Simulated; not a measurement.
# Calculated records

**A hypothetical structure for C3N**

Symmetry: R-3m, No. 166, trigonal system. The conventional cell has a = 2.431 Å, b = 2.431 Å, c = 50.578 Å, α = 90.00°, β = 90.00°, γ = 120.00°. N has 3 C at 1.41 Å nearest. C has 3 N at 1.41 Å nearest. Nearest to C lie 3 C at 1.40 Å. Nearest to C lie 3 C at 1.40 Å. Farther neighbours and most contacts between anions are not listed.

```yaml
method: DFT, PBE, plane-wave PAW, files of the set soft_1, scalar-relativistic, no spin, cell and ions relaxed at zero pressure; PAW set soft_1 (and 1 further level or step)
program: unnamed code
settings_of_one_run: cutoff 420 eV, 13×13×13 k-mesh, Fermi-Dirac occupations, smearing width 0.05 eV, PAW set soft 1
cost: 2 runs, 3.5 min in all on 4 threads of Arm Neoverse V1, shared host (the runs of this entry)
notes: Bands cross the Fermi level, so it is a metal or semimetal at this level.
space_group_relaxed: R-3m
conventional_cell: a = 2.431, b = 2.431, c = 50.578 Å; α = 90.0°, β = 90.0°, γ = 120.0°
volume_per_atom: 10.78 Å³ (guess 11.14)
```

C3N relaxes to R-3m with a = 2.431, b = 2.431 and c = 50.578 Å. The guessed volume was 3 % too large.

[Logs are printed without paths, hosts, clocks, repeated set-up lines and the standing remarks that a program may print on its own settings, such as how far it seeks lower states.]

[Hosts, paths, dates, database ids (printed as entryN), source tags and the programs' standing remarks are cut or masked in the printed files.]
